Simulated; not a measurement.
## Simulated STM of H-GaN-H chair, 3 layers, AA: cost of one run

Plane-wave DFT, LDA, built-in PAW; Tersoff-Hamann images, but for the change named below. The cell holds 12 atoms.

Contents of input.yaml:

```yaml
crystal:
  lattice:
    - [3.1975748965, 0.0, 0.0]
    - [-1.5987874482, 2.7691810909, 0.0]
    - [0.0, 0.0, 29.7046978583]
  atoms:
    - { symbol: H, position: [0.6666666667, 0.3333333333, 0.2861500238] }
    - { symbol: "N", position: [0.6666666667, 0.3333333333, 0.3206501294] }
    - { symbol: Ga, position: [0.3333333333, 0.6666666667, 0.3441930107] }
    - { symbol: H, position: [0.3333333333, 0.6666666667, 0.396534976] }
    - { symbol: H, position: [0.6666666667, 0.3333333333, 0.4448721736] }
    - { symbol: "N", position: [0.6666666667, 0.3333333333, 0.4793280895] }
    - { symbol: Ga, position: [0.3333333333, 0.6666666667, 0.5026099892] }
    - { symbol: H, position: [0.3333333333, 0.6666666667, 0.5549248596] }
    - { symbol: H, position: [0.6666666667, 0.3333333333, 0.6031433439] }
    - { symbol: "N", position: [0.6666666667, 0.3333333333, 0.6376038914] }
    - { symbol: Ga, position: [0.3333333333, 0.6666666667, 0.6617747148] }
    - { symbol: H, position: [0.3333333333, 0.6666666667, 0.7138499762] }
kpoints:
  mp_grid: { grid: [24, 24, 1] }
hamiltonian:
  xc: lda
scf:
  occupations: { method: fermi_dirac, width: 0.05 }
  convergence: { dr2_threshold: 1.0e-09 }
  n_extra_bands: 20
efield:
  axis: 3
  dipole_correction: true
  ramp_position: 0.97
  ramp_width: 0.06
output:
  band_densities: [{ e_range: [-2.0, 0] }, { e_range: [0, 2.0] }]
  write_potential: true
  write_density: true
  volumetric_format: npy
basis:
  ecutwfc: "600 eV"
```

Launch:

```sh
dft run input.yaml --threads 4 --pin off --max-ram 6144MiB --backend cpu --events-out ev --progress --plain --runs-dir out
```

For reference, a run of the same kind (12 atoms, 7 k-points, 50 bands and 8,783 plane waves; 20 SCF cycles) took 7.3 s and 0.85 GiB on the same hardware.

**Question.** How long does this run take on 4 threads of Arm Neoverse V1, shared host, and how much memory does it need?

A cutoff of 600 eV is a sphere of radius 12.5 Å⁻¹, so a cell of 263 Å³ holds about V·G³/6π² = 8,777 plane waves. At two electrons a band, the 60 electrons need 30 bands, and 20 more are carried. Symmetry cuts the 24×24×1 mesh from 576 to 61 points. The run has 61 k-points, 50 bands and 8,783 plane waves. Taking the work of a cycle as k-points × spins × bands × plane waves, that is 8.7 times the reference, or 64 s at the reference's 20 cycles. The run needed 19 SCF cycles, which makes it about 61 s. One copy of the wavefunctions takes 0.4 GiB at 16 bytes a coefficient, against 0.046 GiB in the reference; grids, projectors and work arrays come on top. Measured: about 64 s, with a peak of 1.8 GiB. The estimate holds within 25 %.

[Logs are printed without paths, hosts, clocks, repeated set-up lines and the standing remarks that a program may print on its own settings, such as how far it seeks lower states.]

[Hosts, paths, dates, database ids (printed as entryN), source tags and the programs' standing remarks are cut or masked in the printed files.]
